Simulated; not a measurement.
# CaSe (001) on V(100): work function and capacitance, part 2 of 5

Wanted: Δφ, ε and EOT of CaSe (001) on V(100).

Plane-wave DFT, PBE-D3(BJ), built-in PAW.

So far, work function, upper face (eV): step 2 (the bare metal) 3.78.

**3. Film on the metal, relaxed, 12 atoms, units 1**

System of this step: 1 unit of CaSe (001) on V(100). The cell holds 12 atoms: 10 V, 1 Ca and 1 Se. Cell: a = 4.186 Å, b = 4.186 Å, c = 27.004 Å, α = 90.0°, β = 90.0°, γ = 90.0°. Regions: metal, 10 atoms (10 V); film, 2 atoms (1 Ca and 1 Se). Vacuum lies along c.

The structure is relaxed first, because levels and dipoles at a surface follow the positions of the outer atoms.

Contents of input.yaml:

```yaml
crystal:
  lattice:
    - [4.18607214, 0.0, 0.0]
    - [0.0, 4.18607214, 0.0]
    - [0.0, 0.0, 27.0042490043]
  atoms:
    - { symbol: V, position: [0.0, 0.0, 0.3332808847] }
    - { symbol: V, position: [0.5, 0.5, 0.3332808847] }
    - { symbol: V, position: [0.0, 0.5, 0.3901029519] }
    - { symbol: V, position: [0.5, 0.0, 0.3901029519] }
    - { symbol: V, position: [0.0, 0.0, 0.4469250191] }
    - { symbol: V, position: [0.5, 0.5, 0.4469250191] }
    - { symbol: V, position: [0.0, 0.5, 0.5037470863] }
    - { symbol: V, position: [0.5, 0.0, 0.5037470863] }
    - { symbol: V, position: [0.0, 0.0, 0.5605691535] }
    - { symbol: V, position: [0.5, 0.5, 0.5605691535] }
    - { symbol: Ca, position: [0.5, 0.5, 0.6667191153] }
    - { symbol: Se, position: [0.0, 0.0, 0.6667191153] }
kpoints:
  mp_grid: { grid: [8, 8, 1] }
hamiltonian:
  xc: pbe
  dispersion: d3bj
scf:
  occupations: { method: fermi_dirac, width: 0.1 }
  convergence: { dr2_threshold: 1.0e-09 }
efield:
  axis: 3
  dipole_correction: true
  ramp_position: 0.97
  ramp_width: 0.06
relax:
  f_tol: 0.01
  max_steps: 90
  constraints: [{ sites: [0, 1, 2, 3] }]
output:
  write_potential: true
  write_density: true
  volumetric_format: npy
```

Started as:

```console
$ dft run input.yaml --threads 4 --pin off --max-ram 12288MiB --backend cpu --events-out ev --progress --plain --runs-dir out
```

Numbers of over 12 decimals in the logs are rounded to 6 here.

Log:

```text
[...]
Crystal: 12 atoms, lattice volume = 473.201 Å³
Basis set: ecut = 420 eV, 9131 PW (Γ), exchange–correlation on 60×60×384 points (8 copies of the dense FFT grid, shifted against one another)
Bands: 94, of which v1, the nominal top of the filled ones, is band 78 counted from 1 (77 counted from 0)
Symmetry: 8 space group operations
[...]
k-points: 15 of 64
[...]
SCF iter   1: F=—  HF=-36413.756990 eV  |F-HF|=—  |Δ(HF+E_count)|=         —  Δρ=8.63e-3  dr2=4.56e0  ethr=1.77e-3  p=0.064 e·Å  D=2.45e-2 V/Å  ΔV_dip=-0.66 eV  dr2_dipole=1.93e0  V_vac-E_F(+/−)=3.26/3.92 eV  ⟨swp⟩=9.5  Hψ=5965  notcnv=0
[...]
SCF iter  12: F=-36413.653511 eV  HF=-36413.653511 eV  |F-HF|=1.26e-9  |Δ(HF+E_count)|=   1.12e-8  Δρ=2.22e-7  dr2=3.55e-10  ethr=1.00e-12  p=0.100 e·Å  D=3.81e-2 V/Å  ΔV_dip=-1.03 eV  dr2_dipole=3.56e-11  V_vac-E_F(+/−)=2.92/3.95 eV  ⟨swp⟩=9.9  Hψ=8261  notcnv=0
SCF 1 converged in 12 iterations: F = -36413.653511 eV  dr2 = 3.55e-10
[...]
relax step   1: F+E_penalty+E_count = -36413.65351106 eV  Δ(F+E_penalty+E_count) = +0.000e0 eV  max|allowed force component| = 2.535e0 eV/Å  Δτ_max = 0.0000 Å  (12 SCF iters, accepted)
[...]
SCF iter  12: F=-36414.022807 eV  HF=-36414.022807 eV  |F-HF|=2.91e-10  |Δ(HF+E_count)|=   4.44e-9  Δρ=1.33e-7  dr2=1.41e-10  ethr=1.00e-12  p=0.118 e·Å  D=4.52e-2 V/Å  ΔV_dip=-1.22 eV  dr2_dipole=6.55e-13  V_vac-E_F(+/−)=2.73/3.95 eV  ⟨swp⟩=9.1  Hψ=7978  notcnv=0
SCF 2 converged in 12 iterations: F = -36414.022807 eV  dr2 = 1.41e-10
relax step   2: F+E_penalty+E_count = -36414.02280714 eV  Δ(F+E_penalty+E_count) = -3.693e-1 eV  max|allowed force component| = 1.148e0 eV/Å  Δτ_max = 0.1947 Å  (12 SCF iters, accepted)
[...]
SCF iter  12: F=-36414.213907 eV  HF=-36414.213907 eV  |F-HF|=4.37e-11  |Δ(HF+E_count)|=   2.60e-9  Δρ=2.10e-7  dr2=3.55e-10  ethr=1.00e-12  p=0.122 e·Å  D=4.67e-2 V/Å  ΔV_dip=-1.26 eV  dr2_dipole=1.65e-11  V_vac-E_F(+/−)=2.68/3.94 eV  ⟨swp⟩=8.9  Hψ=8019  notcnv=0
SCF 3 converged in 12 iterations: F = -36414.213907 eV  dr2 = 3.55e-10
relax step   3: F+E_penalty+E_count = -36414.21390672 eV  Δ(F+E_penalty+E_count) = -1.911e-1 eV  max|allowed force component| = 3.020e-1 eV/Å  Δτ_max = 0.1945 Å  (12 SCF iters, accepted)
[...]
relax step   4: F+E_penalty+E_count = -36414.27957154 eV  Δ(F+E_penalty+E_count) = -6.566e-2 eV  max|allowed force component| = 1.490e-1 eV/Å  Δτ_max = 0.1945 Å  (11 SCF iters, accepted)
[...]
relax step   5: F+E_penalty+E_count = -36414.28821187 eV  Δ(F+E_penalty+E_count) = -8.640e-3 eV  max|allowed force component| = 3.694e-2 eV/Å  Δτ_max = 0.1164 Å  (11 SCF iters, accepted)
[...]
relax step   6: F+E_penalty+E_count = -36414.28858101 eV  Δ(F+E_penalty+E_count) = -3.691e-4 eV  max|allowed force component| = 2.083e-2 eV/Å  Δτ_max = 0.0109 Å  (9 SCF iters, accepted)
SCF iter   1: F=—  HF=-36414.288212 eV  |F-HF|=—  |Δ(HF+E_count)|=         —  Δρ=5.30e-4  dr2=6.75e-3  ethr=8.80e-5  p=0.109 e·Å  D=4.16e-2 V/Å  ΔV_dip=-1.12 eV  dr2_dipole=4.99e-4  V_vac-E_F(+/−)=2.81/3.93 eV  ⟨swp⟩=1.1  Hψ=1757  notcnv=0
[...]
SCF iter   8: F=-36414.288633 eV  HF=-36414.288633 eV  |F-HF|=1.82e-10  |Δ(HF+E_count)|=   3.63e-9  Δρ=1.57e-7  dr2=2.79e-10  ethr=1.00e-12  p=0.109 e·Å  D=4.18e-2 V/Å  ΔV_dip=-1.13 eV  dr2_dipole=5.61e-11  V_vac-E_F(+/−)=2.81/3.93 eV  ⟨swp⟩=8.3  Hψ=7340  notcnv=0
SCF 7 converged in 8 iterations: F = -36414.288633 eV  dr2 = 2.79e-10
relax step   7: F+E_penalty+E_count = -36414.28863345 eV  Δ(F+E_penalty+E_count) = -5.244e-5 eV  max|allowed force component| = 3.335e-3 eV/Å  Δτ_max = 0.0047 Å  (8 SCF iters, accepted)
NSCF: frozen V_eff on 15 k-points
[...]
SCF converged after 8 iterations
Free energy (F): -36414.288633 eV
[...]
Internal energy: -36413.794348 eV  (E = F + TS)
E sigma→0 (E₀):  -36414.041491 eV
Entropy (-TS):   -0.494286 eV (-41.190 meV/atom)
Fermi energy:    3.784089 eV
Dipole field:    D = 0.041758 V/Å  (p = 0.109200 e·Å, saw-weighted, corrected)
Work function:   Φ+ = 2.8054 eV   Φ− = 3.9331 eV
[...]
--- Forces (eV/Å), atoms counted from 1 ---
  atom   1  V      0.00000000     0.00000000     1.09204414
  atom   2  V      0.00000000     0.00000000     1.19818616
  atom   3  V      0.00000000     0.00000000    -1.14539108
  atom   4  V     -0.00000000     0.00000000    -1.14539108
  atom   5  V     -0.00000000     0.00000000     0.00012517
  atom   6  V      0.00000000     0.00000000    -0.00072596
  atom   7  V      0.00000000     0.00000000     0.00068651
  atom   8  V      0.00000000     0.00000000     0.00068651
  atom   9  V     -0.00000000     0.00000000    -0.00276741
  atom  10  V     -0.00000000     0.00000000     0.00005154
  atom  11  Ca    -0.00000000     0.00000000    -0.00083016
  atom  12  Se    -0.00000000     0.00000000     0.00333511
  max |Σ_I F_I| component: 9.44e-6 eV/Å
--- Band table (eV; the first three rows and the last of 15) ---
  k-point 0: bands = [... 74 lower, 3.7400, 3.8287, 3.9862, 4.0089, 4.0089, 4.2041, 4.2041, 4.4789, ... 12 higher]
  k-point 1: bands = [... 74 lower, 3.6760, 3.7615, 3.9013, 3.9192, 4.0593, 4.1067, 4.1697, 4.2770, ... 12 higher]
  k-point 2: bands = [... 74 lower, 3.3361, 3.5274, 3.5630, 3.7766, 4.0346, 4.0417, 4.0771, 4.1611, ... 12 higher]
  k-point 14: bands = [... 74 lower, 3.4233, 3.4872, 3.4872, 3.6982, 3.7906, 4.0596, 4.0596, 4.4503, ... 12 higher]
--- Relaxed structure (7 steps of the walk, 7 accepted, 0 SCFs on fresh bases) ---
  F+E_penalty+E_count = -36414.28863345 eV   max|allowed force component| = 3.335e-3 eV/Å
  atoms:
    - { symbol: V, position: [0.0, 0.0, 0.333281] }
    - { symbol: V, position: [0.5, 0.5, 0.333281] }
    - { symbol: V, position: [0.0, 0.5, 0.390103] }
    - { symbol: V, position: [0.5, 0.0, 0.390103] }
    - { symbol: V, position: [0, 0.0, 0.443623] }
    - { symbol: V, position: [0.5, 0.5, 0.444254] }
    - { symbol: V, position: [0, 0.5, 0.500745] }
    - { symbol: V, position: [0.5, 0.0, 0.500745] }
    - { symbol: V, position: [0, 0.0, 0.556606] }
    - { symbol: V, position: [0.5, 0.5, 0.541655] }
    - { symbol: Ca, position: [0.5, 0.5, 0.648892] }
    - { symbol: Se, position: [0, 0.0, 0.653149] }
```

It took 3.1 min on 4 threads of Arm Neoverse V1, shared host; peak memory 1.4 GiB.

Relaxation path:

```csv
step,energy less that of the first step (eV),largest force component (eV/Å)
1,0.0000,2.5347
2,-0.3693,1.1480
3,-0.5604,0.3020
4,-0.6261,0.1490
5,-0.6347,0.0369
6,-0.6351,0.0208
7,-0.6351,0.0033
```

Forces are held to the 8 operations that the run works with; a distortion that breaks them can't arise in this run.

The atoms that moved most (Å):

```csv
atom,dx,dy,dz,length
V10,0.000,0.000,-0.511,0.511
Ca11,0.000,0.000,-0.481,0.481
Se12,0.000,0.000,-0.366,0.366
V9,0.000,0.000,-0.107,0.107
V5,0.000,0.000,-0.089,0.089
V7,0.000,0.000,-0.081,0.081
V8,0.000,0.000,-0.081,0.081
V6,0.000,0.000,-0.072,0.072
```

This step gave:

```
energy at zero smearing        : -36414.0415 eV
work function, upper face      : 2.805 eV
work function, lower face      : 3.933 eV
dipole along the normal        : 0.1092 e·Å
step between the vacuum levels : -1.128 eV
```

Running mean over 1.534 and then 2.96 Å of the planar mean; the ramp of the sawtooth is left out. Table of electron's electrostatic potential energy less the Fermi level by z:

z (Å), electron's electrostatic potential energy less the Fermi level (eV) and a bar from the least value:
```
      3.5       3.93 ##############################
      4.0       3.93 ##############################
      4.5       3.92 ##############################
      5.0       3.89 ##############################
      5.5       3.82 ##############################
      6.0       3.60 #############################
      6.5       3.02 ############################
      7.0       1.81 #########################
      7.5       0.05 #####################
      8.0      -1.94 ################
      8.5      -3.89 ############
      9.0      -5.71 #######
      9.5      -7.16 ####
     10.0      -8.04 ##
     10.5      -8.34 #
     11.0      -8.37 #
     11.5      -8.38 #
     12.0      -8.46 #
     12.5      -8.63 
     13.0      -8.80 
     13.5      -8.79 
     14.0      -8.36 #
     14.5      -7.41 ###
     15.0      -6.16 ######
     15.5      -5.12 #########
     16.0      -4.62 ##########
     16.5      -4.45 ##########
     17.0      -4.30 ###########
     17.5      -4.04 ###########
     18.0      -3.55 ############
     18.5      -2.50 ###############
     19.0      -0.90 ###################
     19.5       0.78 #######################
     20.0       1.98 #########################
     20.5       2.55 ###########################
     21.0       2.73 ###########################
     21.5       2.78 ###########################
     22.0       2.80 ###########################
     22.5       2.80 ###########################
     23.0       2.80 ###########################
     23.5       2.81 ###########################
```

The relaxation took 7 steps and lowered the energy by 0.64 eV; the largest force on the free atoms ends at 0.0033 eV/Å.

The work function is now 2.81 eV, -0.98 eV from the bare metal.

**4. Atoms held, 12 atoms, units 1, field 0.1 V/Å**

A sawtooth potential applies the field, turning back in the middle of the vacuum. With the dipole correction the typed value is the field outside the slab. The induced dipole is small, so the SCF threshold is tight.

Contents of input.yaml:

```yaml
crystal:
  lattice:
    - [4.18607214, 0.0, 0.0]
    - [0.0, 4.18607214, 0.0]
    - [0.0, 0.0, 27.0042490043]
  atoms:
    - { symbol: V, position: [0.0, 0.0, 0.3332808847] }
    - { symbol: V, position: [0.5, 0.5, 0.3332808847] }
    - { symbol: V, position: [0.0, 0.5, 0.3901029519] }
    - { symbol: V, position: [0.5, 0.0, 0.3901029519] }
    - { symbol: V, position: [0.0, 0.0, 0.4436232732] }
    - { symbol: V, position: [0.5, 0.5, 0.4442541273] }
    - { symbol: V, position: [0.0, 0.5, 0.5007449949] }
    - { symbol: V, position: [0.5, 0.0, 0.5007449949] }
    - { symbol: V, position: [0.0, 0.0, 0.5566063811] }
    - { symbol: V, position: [0.5, 0.5, 0.5416547363] }
    - { symbol: Ca, position: [0.5, 0.5, 0.6488920519] }
    - { symbol: Se, position: [0.0, 0.0, 0.6531487267] }
kpoints:
  mp_grid: { grid: [8, 8, 1] }
hamiltonian:
  xc: pbe
  dispersion: d3bj
scf:
  occupations: { method: fermi_dirac, width: 0.1 }
  convergence: { dr2_threshold: 1.0e-10 }
efield:
  axis: 3
  dipole_correction: true
  ramp_position: 0.9622
  ramp_width: 0.0663
  amplitude: 0.1
output:
  write_potential: true
  write_density: true
  volumetric_format: npy
```

Log:

```text
[...]
Crystal: 12 atoms, lattice volume = 473.201 Å³
Basis set: ecut = 420 eV, 9131 PW (Γ)
Bands: 94, of which v1, the nominal top of the filled ones, is band 78 counted from 1 (77 counted from 0)
Symmetry: 8 space group operations
[...]
k-points: 15 of 64
[...]
SCF iter   1: F=—  HF=-36431.380690 eV  |F-HF|=—  |Δ(HF+E_count)|=         —  Δρ=9.22e-2  dr2=3.37e2  ethr=3.10e-3  p=0.115 e·Å  D=4.38e-2 V/Å  ΔV_dip=-1.18 eV  dr2_dipole=5.16e-1  V_vac-E_F(+/−)=9.78/8.52 eV  ⟨swp⟩=10.5  Hψ=6871  notcnv=0
[...]
SCF iter  34: F=-36414.305520 eV  HF=-36414.305520 eV  |F-HF|=1.53e-10  |Δ(HF+E_count)|=  2.84e-10  Δρ=4.11e-8  dr2=1.10e-11  ethr=1.00e-12  p=0.229 e·Å  D=8.75e-2 V/Å  ΔV_dip=-2.36 eV  dr2_dipole=2.56e-13  V_vac-E_F(+/−)=3.42/3.34 eV  ⟨swp⟩=20.7  Hψ=6808  notcnv=0
SCF 1 converged in 34 iterations: F = -36414.305520 eV  dr2 = 1.10e-11
[...]
SCF converged after 34 iterations
Free energy (F): -36414.305520 eV
[...]
Internal energy: -36413.812662 eV  (E = F + TS)
E sigma→0 (E₀):  -36414.059091 eV
Entropy (-TS):   -0.492858 eV (-41.071 meV/atom)
Fermi energy:    3.750635 eV
Dipole field:    D = 0.087452 V/Å  (p = 0.228693 e·Å, saw-weighted, corrected)
Work function:   not extracted (applied field tilts the vacuum); planar V_es + V_field profile in the machine report
[...]
--- Band table (eV; the first three rows and the last of 15) ---
  k-point 0: bands = [... 74 lower, 3.6906, 3.8060, 3.9529, 3.9756, 3.9756, 4.1706, 4.1706, 4.4456, ... 12 higher]
  k-point 1: bands = [... 74 lower, 3.6321, 3.7281, 3.8679, 3.8910, 4.0254, 4.0738, 4.1358, 4.2434, ... 12 higher]
  k-point 2: bands = [... 74 lower, 3.3017, 3.4919, 3.5295, 3.7403, 4.0018, 4.0105, 4.0434, 4.1268, ... 12 higher]
  k-point 14: bands = [... 74 lower, 3.3897, 3.4555, 3.4555, 3.6648, 3.7582, 4.0275, 4.0275, 4.4168, ... 12 higher]
```

It took 1.8 min on 4 threads; peak memory 1.4 GiB; 7.1 min of CPU time.

Numbers from this step:

| Quantity | Value |
| --- | --- |
| energy at zero smearing | -36414.0591 eV |
| dipole along the normal | 0.2287 e·Å |

The dipole is 0.229 e·Å.

**5. Atoms held, 12 atoms, units 1, field -0.1 V/Å**

input.yaml: that of step 4 with these lines changed.

```diff
@@ -31,3 +31,3 @@
   ramp_width: 0.0663
-  amplitude: 0.1
+  amplitude: -0.1
 output:
```

Log:

```text
[...]
Crystal: 12 atoms, lattice volume = 473.201 Å³
Basis set: ecut = 420 eV, 9131 PW (Γ)
Bands: 94, of which v1, the nominal top of the filled ones, is band 78 counted from 1 (77 counted from 0)
Symmetry: 8 space group operations
[...]
k-points: 15 of 64
[...]
SCF iter   1: F=—  HF=-36431.423393 eV  |F-HF|=—  |Δ(HF+E_count)|=         —  Δρ=9.22e-2  dr2=3.35e2  ethr=3.10e-3  p=-0.115 e·Å  D=-4.39e-2 V/Å  ΔV_dip=1.18 eV  dr2_dipole=5.20e-1  V_vac-E_F(+/−)=8.51/9.79 eV  ⟨swp⟩=10.1  Hψ=6731  notcnv=0
[...]
SCF iter  32: F=-36414.283691 eV  HF=-36414.283691 eV  |F-HF|=1.75e-10  |Δ(HF+E_count)|=  1.38e-10  Δρ=4.37e-8  dr2=1.14e-11  ethr=1.00e-12  p=-0.011 e·Å  D=-4.06e-3 V/Å  ΔV_dip=0.11 eV  dr2_dipole=1.68e-13  V_vac-E_F(+/−)=2.12/4.48 eV  ⟨swp⟩=2.0  Hψ=2649  notcnv=0
SCF 1 converged in 32 iterations: F = -36414.283691 eV  dr2 = 1.14e-11
[...]
SCF converged after 32 iterations
Free energy (F): -36414.283691 eV
[...]
Internal energy: -36413.788076 eV  (E = F + TS)
E sigma→0 (E₀):  -36414.035883 eV
Entropy (-TS):   -0.495616 eV (-41.301 meV/atom)
Fermi energy:    3.803918 eV
Dipole field:    D = -0.004055 V/Å  (p = -0.010605 e·Å, saw-weighted, corrected)
Work function:   not extracted (applied field tilts the vacuum); planar V_es + V_field profile in the machine report
[...]
--- Band table (eV; the first three rows and the last of 15) ---
  k-point 0: bands = [... 74 lower, 3.7715, 3.8410, 4.0060, 4.0285, 4.0285, 4.2240, 4.2240, 4.4986, ... 12 higher]
  k-point 1: bands = [... 74 lower, 3.7050, 3.7817, 3.9211, 3.9332, 4.0800, 4.1261, 4.1899, 4.2970, ... 12 higher]
  k-point 2: bands = [... 74 lower, 3.3568, 3.5492, 3.5828, 3.7993, 4.0538, 4.0591, 4.0971, 4.1818, ... 12 higher]
  k-point 14: bands = [... 74 lower, 3.4433, 3.5054, 3.5054, 3.7179, 3.8094, 4.0782, 4.0782, 4.4702, ... 12 higher]
```

Run time: 1.8 min. Hardware: 4 threads; peak memory 1.5 GiB.

Numbers from this step:

```yaml
energy_at_zero_smearing: -36414.0359 eV
dipole_along_the_normal: -0.01060 e·Å
```

The dipole is -0.0106 e·Å.

[end of part 2 of 5]

[Logs are printed without paths, hosts, clocks, repeated set-up lines and the standing remarks that a program may print on its own settings, such as how far it seeks lower states.]

[Hosts, paths, dates, database ids (printed as entryN), source tags and the programs' standing remarks are cut or masked in the printed files.]

[Maps of the electrostatic potential energy from the program leave out the sawtooth potential of an applied field or a dipole correction, so their vacuum need not be flat; planar profiles and work functions include it.]
